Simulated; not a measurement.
Entries from a set of simulations; values are calculated unless marked as measured.

### Sc(0001) + 2 layers Mg(0001) / 4.0 Å vacuum / Sc(0001): current against voltage

The cell holds 22 atoms: 20 Sc and 2 Mg. Cell: a = 3.309 Å, b = 3.309 Å, c = 70.405 Å, α = 90.0°, β = 90.0°, γ = 120.0°. It derives from Sc and Mg. Regions: left lead, 12 atoms (10 Sc and 2 Mg); right lead, 10 atoms (10 Sc). Vacuum lies along c.

```
method                    : plane-wave DFT, PBE, PAW files; density and current solved under bias between two reservoirs (Landauer), atoms on ideal sites; PAW set soft_1 (and 1 further level or step)
program                   : unnamed code
settings of one run       : cutoff 420 eV, 7×7×1 k-mesh, Fermi-Dirac occupations, smearing width 0.1 eV, lead face Sc(0001), overlayer Mg(0001), overlayer layers 2, gap 4 A, plane to plane, PAW set soft 1
cost                      : 2 runs, 21 min in all on 4 threads of Arm Neoverse V1, shared host (the runs of this entry)
notes                     : The program’s warnings: xc potential rough in thin density.
conductance at 0 V        : 2.6e14 S/m²
current density at -1 V   : -1.02e14 A/m²
current density at -0.5 V : -6.73e13 A/m²
current density at 0.5 V  : 5.13e13 A/m²
current density at 1 V    : 9.68e13 A/m²
voltage drop at 1 V       : 0.870 V
```

The junction passes 9.7e13 A/m² at 1 V and has a conductance of 2.6e14 S/m² at 0 V. With 0.32 G0 per surface cell the junction lies between tunnelling and contact.

[Logs are printed without paths, hosts, clocks, repeated set-up lines and the standing remarks that a program may print on its own settings, such as how far it seeks lower states.]

[Hosts, paths, dates, database ids (printed as entryN), source tags and the programs' standing remarks are cut or masked in the printed files.]
